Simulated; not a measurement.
# Simulated STM of Nb(100)-(2x1)-P, hollow site

Aim: Tersoff-Hamann images and vacuum spectra of Nb(100)-(2x1)-P, hollow site.

Method: plane-wave DFT, PBE-D3(BJ), built-in PAW, in the first sound run; inputs show where later runs differ.

**1. Set-up**

The cell holds 11 atoms: 10 Nb and 1 P. Its edges and angles: a = 6.600 Å, b = 3.300 Å, c = 25.081 Å, α = 90.0°, β = 90.0°, γ = 90.0°. Vacuum lies along c.

Structure file:

```cif
data_structure
_symmetry_space_group_name_H-M 'P 1'
_symmetry_Int_Tables_number 1
_cell_length_a 6.6000
_cell_length_b 3.3000
_cell_length_c 25.0808
_cell_angle_alpha 90.000
_cell_angle_beta 90.000
_cell_angle_gamma 90.000
_cell_volume 546.26
loop_
_atom_site_label
_atom_site_type_symbol
_atom_site_fract_x
_atom_site_fract_y
_atom_site_fract_z
_atom_site_occupancy
Nb1 Nb 0.00000 0.00000 0.33890 1
Nb2 Nb 0.50000 0.00000 0.33890 1
Nb3 Nb 0.25000 0.50000 0.40469 1
Nb4 Nb 0.75000 0.50000 0.40469 1
Nb5 Nb 0.00000 0.00000 0.47048 1
Nb6 Nb 0.50000 0.00000 0.47048 1
Nb7 Nb 0.25000 0.50000 0.53627 1
Nb8 Nb 0.75000 0.50000 0.53627 1
Nb9 Nb 0.00000 0.00000 0.60205 1
Nb10 Nb 0.50000 0.00000 0.60205 1
P11 P 0.25000 0.50000 0.66110 1
```

**2. Relaxing the slab**

The structure is relaxed first, because levels and dipoles at a surface follow the positions of the outer atoms.

input.yaml

```yaml
crystal:
  lattice:
    - [6.6, 0.0, 0.0]
    - [0.0, 3.3, 0.0]
    - [0.0, 0.0, 25.0808321985]
  atoms:
    - { symbol: Nb, position: [0.0, 0.0, 0.3389042251] }
    - { symbol: Nb, position: [0.5, 0.0, 0.3389042251] }
    - { symbol: Nb, position: [0.25, 0.5, 0.4046915158] }
    - { symbol: Nb, position: [0.75, 0.5, 0.4046915158] }
    - { symbol: Nb, position: [0.0, 0.0, 0.4704788065] }
    - { symbol: Nb, position: [0.5, 0.0, 0.4704788065] }
    - { symbol: Nb, position: [0.25, 0.5, 0.5362660973] }
    - { symbol: Nb, position: [0.75, 0.5, 0.5362660973] }
    - { symbol: Nb, position: [0.0, 0.0, 0.602053388] }
    - { symbol: Nb, position: [0.5, 0.0, 0.602053388] }
    - { symbol: P, position: [0.25, 0.5, 0.6610957749] }
kpoints:
  mp_grid: { grid: [4, 8, 1] }
hamiltonian:
  xc: pbe
  dispersion: d3bj
scf:
  occupations: { method: fermi_dirac, width: 0.1 }
  convergence: { dr2_threshold: 1.0e-08 }
efield:
  axis: 3
  dipole_correction: true
  ramp_position: 0.97
  ramp_width: 0.06
relax:
  f_tol: 0.015
  max_steps: 90
  constraints: [{ sites: [0, 1, 2, 3] }]
output:
  write_potential: true
  write_density: true
  volumetric_format: npy
```

Run with:

```
$ dft run input.yaml --threads 4 --pin off --max-ram 6144MiB --backend cpu --events-out ev --progress --plain --runs-dir out
```

Numbers of over 12 decimals in the logs are rounded to 6 here.

The program printed:

```text
Engine: dft, aarch64-unknown-linux-gnu
Pseudopotentials: kind: paw
Pseudopotential: Nb, paw, valence charge 13, recommended cutoff 420 eV (normal), Nb.paw
Pseudopotential: P, paw, valence charge 5, recommended cutoff 420 eV (normal), P.paw
Functional definition: PBE
  parameter kappa = 0.804
  parameter beta = 0.066725
  exchange = pbe_x(kappa = kappa, mu = beta*pi^2/3)
  correlation = pbe_c(beta = beta)
Crystal: 11 atoms, lattice volume = 546.261 Å³
Basis set: ecut = 420 eV, 10735 PW (Γ), exchange–correlation on 90×48×360 points (8 copies of the dense FFT grid, shifted against one another)
Bands: 81, of which v1, the nominal top of the filled ones, is band 68 counted from 1 (67 counted from 0)
Symmetry: 4 space group operations
Space group: Pmm2 (ITA 25), of the structure as read, at distance tolerance 8.2e-5 Å
k-points: 15 of 32
Non-local potential: Nb, projectors of the file, l = 0: 3, l = 1: 2, l = 2: 2, l = 3: 1
Non-local potential: P, projectors of the file, l = 0: 2, l = 1: 2, l = 2: 2
PAW form: soft (Blöchl's): semilocal exchange-correlation on the pseudo side does not see the compensation charge
PAW one-centre angular grid: Nb, 590 points (default); XC on 64 Gauss nodes
PAW one-centre angular grid: P, 110 points (default); XC on 64 Gauss nodes
Initial density: superposition of atomic densities (neutral atoms: chi_scale 0, normalization atom), corrected by the library's trained network
Initial wavefunctions: pseudopotential atomic-orbital guess
Functional: x = pbe(κ = 0.804, μ = 0.219515), c = pbe(β = 0.066725)
SCF iter   1: F=—  HF=-46280.181578 eV  |F-HF|=—  |Δ(HF+E_count)|=         —  Δρ=7.76e-3  dr2=5.91e0  ethr=1.77e-3  p=-0.147 e·Å  D=-4.86e-2 V/Å  ΔV_dip=1.22 eV  dr2_dipole=1.01e0  V_vac-E_F(+/−)=5.22/4.00 eV  ⟨swp⟩=9.3  Hψ=5879  notcnv=0
efield: sawtooth ramp at fractional position 0.9700 (set: `efield.ramp_position`, or a place that a band, a saddle search or an elastic batch's reference lends), width 0.0600; the density the first Hamiltonian is built on has a dipole p = -0.147 e·Å; the dipole correction subtracts the counter field D = -4.86e-2 V/Å, which shifts the + side's vacuum level by +1.22 eV against the − side's; the planar-averaged density in the ramp window peaks in size at 3.1e-5 e/Å³
preconditioner: auto → LDOS  [metal: Δε(μ)=0.018 eV  Ē_g=3.340 eV  σ=0.100 eV  W_gap=0.04  n_scr=94 (ndim 8)  ℏωp=11.8 eV  f_vac=0.554  D(μ)=11.61/eV (n_scr^D=52)  β→1.0]
SCF iter   2: F=—  HF=-46280.063959 eV  |F-HF|=—  |Δ(HF+E_count)|=   1.18e-1  Δρ=4.33e-3  dr2=1.19e0  ethr=1.77e-3  p=-0.130 e·Å  D=-4.30e-2 V/Å  ΔV_dip=1.08 eV  dr2_dipole=6.99e-2  V_vac-E_F(+/−)=4.66/3.59 eV  ⟨swp⟩=2.9  Hψ=1604  notcnv=0
SCF iter   3: F=—  HF=-46280.026137 eV  |F-HF|=—  |Δ(HF+E_count)|=   3.78e-2  Δρ=6.23e-4  dr2=2.15e-2  ethr=8.79e-4  p=-0.131 e·Å  D=-4.34e-2 V/Å  ΔV_dip=1.09 eV  dr2_dipole=7.03e-3  V_vac-E_F(+/−)=4.80/3.71 eV  ⟨swp⟩=2.0  Hψ=1344  notcnv=0
SCF iter   4: F=—  HF=-46280.028154 eV  |F-HF|=—  |Δ(HF+E_count)|=   2.02e-3  Δρ=3.12e-4  dr2=2.17e-3  ethr=1.59e-5  p=-0.131 e·Å  D=-4.33e-2 V/Å  ΔV_dip=1.08 eV  dr2_dipole=2.25e-4  V_vac-E_F(+/−)=4.78/3.70 eV  ⟨swp⟩=2.2  Hψ=1573  notcnv=0
SCF iter   5: F=—  HF=-46280.028046 eV  |F-HF|=—  |Δ(HF+E_count)|=   1.08e-4  Δρ=7.31e-5  dr2=9.40e-5  ethr=1.61e-6  p=-0.130 e·Å  D=-4.30e-2 V/Å  ΔV_dip=1.08 eV  dr2_dipole=2.93e-5  V_vac-E_F(+/−)=4.78/3.70 eV  ⟨swp⟩=2.0  Hψ=1634  notcnv=0
SCF iter   6: F=—  HF=-46280.028060 eV  |F-HF|=—  |Δ(HF+E_count)|=   1.40e-5  Δρ=3.69e-5  dr2=3.69e-5  ethr=6.97e-8  p=-0.129 e·Å  D=-4.26e-2 V/Å  ΔV_dip=1.07 eV  dr2_dipole=5.21e-6  V_vac-E_F(+/−)=4.78/3.71 eV  ⟨swp⟩=2.7  Hψ=1852  notcnv=0
SCF iter   7: F=—  HF=-46280.028060 eV  |F-HF|=—  |Δ(HF+E_count)|=   4.97e-7  Δρ=1.29e-5  dr2=3.56e-6  ethr=2.74e-8  p=-0.128 e·Å  D=-4.25e-2 V/Å  ΔV_dip=1.07 eV  dr2_dipole=1.62e-7  V_vac-E_F(+/−)=4.78/3.72 eV  ⟨swp⟩=2.0  Hψ=1633  notcnv=0
SCF iter   8: F=—  HF=-46280.028029 eV  |F-HF|=—  |Δ(HF+E_count)|=   3.06e-5  Δρ=5.75e-6  dr2=7.14e-7  ethr=2.64e-9  p=-0.128 e·Å  D=-4.24e-2 V/Å  ΔV_dip=1.06 eV  dr2_dipole=3.50e-8  V_vac-E_F(+/−)=4.78/3.72 eV  ⟨swp⟩=3.3  Hψ=2357  notcnv=0
SCF iter   9: F=—  HF=-46280.028029 eV  |F-HF|=—  |Δ(HF+E_count)|=   1.40e-7  Δρ=1.99e-6  dr2=7.98e-8  ethr=5.29e-10  p=-0.128 e·Å  D=-4.24e-2 V/Å  ΔV_dip=1.06 eV  dr2_dipole=2.85e-9  V_vac-E_F(+/−)=4.78/3.72 eV  ⟨swp⟩=2.1  Hψ=1703  notcnv=0
SCF iter  10: F=-46280.028029 eV  HF=-46280.028029 eV  |F-HF|=3.13e-10  |Δ(HF+E_count)|=   3.55e-8  Δρ=5.83e-7  dr2=6.50e-9  ethr=7.41e-12  p=-0.128 e·Å  D=-4.23e-2 V/Å  ΔV_dip=1.06 eV  dr2_dipole=1.38e-9  V_vac-E_F(+/−)=4.78/3.72 eV  ⟨swp⟩=11.1  Hψ=8983  notcnv=0
SCF 1 converged in 10 iterations: F = -46280.028029 eV  dr2 = 6.50e-9
  greatest PAW one-centre occupation: 0.998 electrons in one spin orbital (limit 2), on the Nb atom at site 2 (counted from 0), in its partial waves of l = 0
relax step   1: F+E_penalty+E_count = -46280.02802927 eV  Δ(F+E_penalty+E_count) = +0.000e0 eV  max|allowed force component| = 2.921e0 eV/Å  Δτ_max = 0.0000 Å  (10 SCF iters, accepted)
Initial density: handed on by an earlier stage of this run
Initial wavefunctions: those handed on with the density
iter 1 solved again at ethr=9.33e-4 eV; its pass at ethr=3.10e-3 eV (dr2=1.26e0 eV) is discarded
SCF iter   1: F=—  HF=-46280.648183 eV  |F-HF|=—  |Δ(HF+E_count)|=         —  Δρ=5.42e-3  dr2=1.45e0  ethr=9.33e-4  p=-0.128 e·Å  D=-4.23e-2 V/Å  ΔV_dip=1.06 eV  dr2_dipole=2.44e-1  V_vac-E_F(+/−)=4.80/3.73 eV  ⟨swp⟩=1.3  Hψ=3863  notcnv=0
efield: sawtooth ramp at fractional position 0.9700 (set: `efield.ramp_position`, or a place that a band, a saddle search or an elastic batch's reference lends), width 0.0600; the density the first Hamiltonian is built on has a dipole p = -0.128 e·Å; the dipole correction subtracts the counter field D = -4.23e-2 V/Å, which shifts the + side's vacuum level by +1.06 eV against the − side's; the planar-averaged density in the ramp window peaks in size at 1.1e-6 e/Å³
eigensolver tolerance schedule calibrated: the retry pair's looser diagonalisation under-reported the residual by θ = 0.13 (0.25/decade); ethr = c·dr2/N_el runs at the constant in force after the calibration composes with the one it found (an armed cap, an earlier calibration), c = 1.6e-2
preconditioner: auto → LDOS  [metal: Δε(μ)=0.024 eV  Ē_g=3.343 eV  σ=0.100 eV  W_gap=0.06  n_scr=94 (ndim 8)  ℏωp=11.8 eV  f_vac=0.557  D(μ)=13.13/eV (n_scr^D=74)  β→1.0]
[...]
SCF iter   5: F=—  HF=-46280.845228 eV  |F-HF|=—  |Δ(HF+E_count)|=   5.39e-6  Δρ=2.74e-5  dr2=7.24e-6  ethr=2.87e-8  p=-0.092 e·Å  D=-3.03e-2 V/Å  ΔV_dip=0.76 eV  dr2_dipole=1.20e-6  V_vac-E_F(+/−)=4.49/3.73 eV  ⟨swp⟩=3.1  Hψ=2254  notcnv=0
SCF iter   6: F=—  HF=-46280.845185 eV  |F-HF|=—  |Δ(HF+E_count)|=   4.24e-5  Δρ=7.11e-6  dr2=3.65e-7  ethr=8.82e-10  p=-0.092 e·Å  D=-3.03e-2 V/Å  ΔV_dip=0.76 eV  dr2_dipole=2.55e-10  V_vac-E_F(+/−)=4.49/3.73 eV  ⟨swp⟩=2.8  Hψ=2333  notcnv=0
SCF iter   7: F=—  HF=-46280.845186 eV  |F-HF|=—  |Δ(HF+E_count)|=   3.10e-7  Δρ=1.98e-6  dr2=2.63e-8  ethr=4.44e-11  p=-0.091 e·Å  D=-3.03e-2 V/Å  ΔV_dip=0.76 eV  dr2_dipole=2.24e-9  V_vac-E_F(+/−)=4.49/3.73 eV  ⟨swp⟩=3.3  Hψ=2766  notcnv=0
SCF iter   8: F=-46280.845186 eV  HF=-46280.845186 eV  |F-HF|=1.25e-8  |Δ(HF+E_count)|=   4.91e-8  Δρ=5.79e-7  dr2=2.48e-9  ethr=1.22e-12  p=-0.091 e·Å  D=-3.03e-2 V/Å  ΔV_dip=0.76 eV  dr2_dipole=9.11e-12  V_vac-E_F(+/−)=4.49/3.73 eV  ⟨swp⟩=10.3  Hψ=8649  notcnv=0
SCF 3 converged in 8 iterations: F = -46280.845186 eV  dr2 = 2.48e-9
relax step   3: F+E_penalty+E_count = -46280.84518586 eV  Δ(F+E_penalty+E_count) = -2.636e-1 eV  max|allowed force component| = 6.979e-1 eV/Å  Δτ_max = 0.1945 Å  (8 SCF iters, accepted)
[...]
relax step   4: F+E_penalty+E_count = -46280.93516303 eV  Δ(F+E_penalty+E_count) = -8.998e-2 eV  max|allowed force component| = 1.271e-1 eV/Å  Δτ_max = 0.1976 Å  (9 SCF iters, accepted)
[...]
relax step   5: F+E_penalty+E_count = -46280.93933949 eV  Δ(F+E_penalty+E_count) = -4.176e-3 eV  max|allowed force component| = 1.588e-2 eV/Å  Δτ_max = 0.0228 Å  (8 SCF iters, accepted)
SCF iter   1: F=—  HF=-46280.939428 eV  |F-HF|=—  |Δ(HF+E_count)|=         —  Δρ=1.21e-4  dr2=3.02e-4  ethr=3.53e-6  p=-0.085 e·Å  D=-2.81e-2 V/Å  ΔV_dip=0.71 eV  dr2_dipole=5.60e-5  V_vac-E_F(+/−)=4.43/3.72 eV  ⟨swp⟩=2.0  Hψ=1818  notcnv=0
efield: sawtooth ramp at fractional position 0.9700 (set: `efield.ramp_position`, or a place that a band, a saddle search or an elastic batch's reference lends), width 0.0600; the density the first Hamiltonian is built on has a dipole p = -0.085 e·Å; the dipole correction subtracts the counter field D = -2.81e-2 V/Å, which shifts the + side's vacuum level by +0.71 eV against the − side's; the planar-averaged density in the ramp window peaks in size at 6.5e-7 e/Å³
preconditioner: auto → LDOS  [metal: Δε(μ)=0.014 eV  Ē_g=3.451 eV  σ=0.100 eV  W_gap=0.04  n_scr=94 (ndim 8)  ℏωp=11.8 eV  f_vac=0.567  D(μ)=12.67/eV (n_scr^D=74)  β→1.0]
SCF iter   2: F=—  HF=-46280.939417 eV  |F-HF|=—  |Δ(HF+E_count)|=   1.08e-5  Δρ=5.24e-5  dr2=4.33e-5  ethr=2.24e-7  p=-0.085 e·Å  D=-2.81e-2 V/Å  ΔV_dip=0.70 eV  dr2_dipole=4.14e-7  V_vac-E_F(+/−)=4.43/3.72 eV  ⟨swp⟩=2.0  Hψ=1833  notcnv=0
SCF iter   3: F=—  HF=-46280.939398 eV  |F-HF|=—  |Δ(HF+E_count)|=   1.86e-5  Δρ=2.01e-5  dr2=7.81e-6  ethr=3.21e-8  p=-0.085 e·Å  D=-2.82e-2 V/Å  ΔV_dip=0.71 eV  dr2_dipole=1.83e-10  V_vac-E_F(+/−)=4.43/3.72 eV  ⟨swp⟩=3.3  Hψ=2176  notcnv=0
SCF iter   4: F=—  HF=-46280.939370 eV  |F-HF|=—  |Δ(HF+E_count)|=   2.87e-5  Δρ=4.72e-6  dr2=3.30e-7  ethr=5.78e-9  p=-0.085 e·Å  D=-2.81e-2 V/Å  ΔV_dip=0.71 eV  dr2_dipole=2.88e-8  V_vac-E_F(+/−)=4.43/3.72 eV  ⟨swp⟩=2.5  Hψ=1689  notcnv=0
SCF iter   5: F=—  HF=-46280.939370 eV  |F-HF|=—  |Δ(HF+E_count)|=   1.25e-7  Δρ=1.22e-6  dr2=1.45e-8  ethr=2.44e-10  p=-0.085 e·Å  D=-2.81e-2 V/Å  ΔV_dip=0.71 eV  dr2_dipole=5.32e-11  V_vac-E_F(+/−)=4.43/3.72 eV  ⟨swp⟩=2.1  Hψ=1854  notcnv=0
SCF iter   6: F=-46280.939370 eV  HF=-46280.939370 eV  |F-HF|=2.44e-9  |Δ(HF+E_count)|=   3.52e-8  Δρ=3.61e-7  dr2=1.65e-9  ethr=7.41e-12  p=-0.085 e·Å  D=-2.81e-2 V/Å  ΔV_dip=0.71 eV  dr2_dipole=7.56e-11  V_vac-E_F(+/−)=4.43/3.72 eV  ⟨swp⟩=10.1  Hψ=8634  notcnv=0
SCF 6 converged in 6 iterations: F = -46280.939370 eV  dr2 = 1.65e-9
relax step   6: F+E_penalty+E_count = -46280.93936976 eV  Δ(F+E_penalty+E_count) = -3.027e-5 eV  max|allowed force component| = 5.201e-3 eV/Å  Δτ_max = 0.0021 Å  (6 SCF iters, accepted)
NSCF: frozen V_eff on 15 k-points
the band table was solved once a step of the walk had ended and its energy, with any forces and stress, was formed, with the checks that follow a solve (5641 applications of the Hamiltonian). They found nothing against the state; the energy, forces and stress were not computed again (output.eigenvalues in the input reference)
SCF converged after 6 iterations
Free energy (F): -46280.939370 eV
Harris-Foulkes:  -46280.939370 eV  (|F-HF|=2.44e-9)
Internal energy: -46280.517347 eV  (E = F + TS)
E sigma→0 (E₀):  -46280.728359 eV
Entropy (-TS):   -0.422022 eV (-38.366 meV/atom)
Fermi energy:    3.673263 eV
Dipole field:    D = -0.028147 V/Å  (p = -0.084971 e·Å, saw-weighted, corrected)
Work function:   Φ+ = 4.4296 eV   Φ− = 3.7237 eV
Levels:          The Fermi level and band energies are counted from a zero that moves with the ramp; work functions are not
--- Per-component energies (eV) ---
  E_band       = -2553.003191
  E_kinetic    = 4009.475421
  E_local      = -146699.395115  (includes V_loc(G=0)·N_el)
  E_nonlocal   = 1235.140956
  E_hartree    = 71085.490144
  E_xc         = -1811.349485
  E_vxc        = -2182.620509  (∫ρ·V_xc dr)
  E_paw        = -31303.802483  (= ΣΔE_a)
  E_vpaw       = -1084.259120  (= ΣTr[D̂ρ^β])
  E_aug_tail   = 0.000070  (compensation charges beyond the density's cutoff)
  E_efield     = 0.001196  (sawtooth field / dipole correction)
  E_vefield    = -2.329647  (∫n·V_field dr)
  E_ewald      = 57209.670647
  E_disp       = -5.748699  (pairwise vdW)
  E_smearing   = -0.422022  (= −TS)
  E_closure    = 0.000000  (closes the sum)
  Σ components = -46280.939370   (vs F -46280.939370, Δ=0.00e0)
--- Forces (eV/Å), atoms counted from 1 ---
  atom   1  Nb    -0.04403412     0.00000000     1.20622293
  atom   2  Nb     0.04403412     0.00000000     1.20622293
  atom   3  Nb    -0.00000000     0.00000000    -1.36898193
  atom   4  Nb    -0.00000000     0.00000000    -1.04588509
  atom   5  Nb    -0.00122154     0.00000000     0.00311595
  atom   6  Nb     0.00122154     0.00000000     0.00311595
  atom   7  Nb    -0.00000000     0.00000000    -0.00312069
  atom   8  Nb    -0.00000000     0.00000000    -0.00520138
  atom   9  Nb    -0.00260790     0.00000000     0.00264636
  atom  10  Nb     0.00260790     0.00000000     0.00264636
  atom  11  P     -0.00000000     0.00000000    -0.00077774
  max |Σ_I F_I| component: 3.66e-6 eV/Å
--- Band table (eV; the first three rows and the last of 15) ---
  k-point 0: bands = [... 64 lower, 3.7802, 3.8848, 3.8862, 3.9304, 3.9895, 4.0411, 4.1075, 4.1123, ... 9 higher]
  k-point 1: bands = [... 64 lower, 3.5404, 3.5865, 3.7295, 3.8204, 4.0315, 4.1123, 4.2572, 4.2676, ... 9 higher]
  k-point 2: bands = [... 64 lower, 3.2410, 3.2820, 3.6778, 3.6798, 3.7268, 3.7779, 3.9837, 4.5117, ... 9 higher]
  k-point 14: bands = [... 64 lower, 3.1223, 3.2062, 3.2781, 3.6592, 3.8560, 3.9131, 3.9781, 4.2001, ... 9 higher]
--- Relaxed structure (6 steps of the walk, 6 accepted, 0 SCFs on fresh bases) ---
  F+E_penalty+E_count = -46280.93936976 eV   max|allowed force component| = 5.201e-3 eV/Å
  atoms:
    - { symbol: Nb, position: [0.0, 0.0, 0.338904] }
    - { symbol: Nb, position: [0.5, 0.0, 0.338904] }
    - { symbol: Nb, position: [0.25, 0.5, 0.404692] }
    - { symbol: Nb, position: [0.750000, 0.5, 0.404692] }
    - { symbol: Nb, position: [-0.00124651, 0.0, 0.469365] }
    - { symbol: Nb, position: [0.501247, 0.0, 0.469365] }
    - { symbol: Nb, position: [0.25, 0.5, 0.532818] }
    - { symbol: Nb, position: [0.750000, 0.5, 0.536484] }
    - { symbol: Nb, position: [-0.000181905, 0.0, 0.598910] }
    - { symbol: Nb, position: [0.500182, 0.0, 0.598910] }
    - { symbol: P, position: [0.25, 0.5, 0.637403] }
```

The job ended after 2.9 min (4 threads of Arm Neoverse N1, shared host; peak memory 1.5 GiB).

Step by step:

| step | energy less that of the first step (eV) | largest force component (eV/Å) |
| --- | --- | --- |
| 1 | 0.0000 | 2.9211 |
| 2 | -0.5536 | 1.9384 |
| 3 | -0.8172 | 0.6979 |
| 4 | -0.9071 | 0.1271 |
| 5 | -0.9113 | 0.0159 |
| 6 | -0.9113 | 0.0052 |

The run keeps the 4 symmetry operations that it works with, so distortions that break them were not tested.

The atoms that moved most (Å):

| atom | dx | dy | dz | length |
| --- | --- | --- | --- | --- |
| P11 | 0.000 | 0.000 | -0.594 | 0.594 |
| Nb7 | 0.000 | 0.000 | -0.086 | 0.086 |
| Nb9 | -0.001 | 0.000 | -0.079 | 0.079 |
| Nb10 | 0.001 | 0.000 | -0.079 | 0.079 |
| Nb5 | -0.008 | 0.000 | -0.028 | 0.029 |
| Nb6 | 0.008 | 0.000 | -0.028 | 0.029 |
| Nb8 | 0.000 | 0.000 | 0.005 | 0.005 |

Numbers from this step:

```
energy at zero smearing        : -46280.7284 eV
work function, upper face      : 4.430 eV
work function, lower face      : 3.724 eV
dipole along the normal        : -0.08497 e·Å
step between the vacuum levels : 0.7060 eV
```

The relaxation took 6 steps and lowered the energy by 0.91 eV; the largest force on the free atoms ends at 0.0052 eV/Å.

The work function of the upper face is 4.43 eV.

(Part 1 of 3 ends here.)

[Logs are printed without paths, hosts, clocks, repeated set-up lines and the standing remarks that a program may print on its own settings, such as how far it seeks lower states.]

[Hosts, paths, dates, database ids (printed as entryN), source tags and the programs' standing remarks are cut or masked in the printed files.]
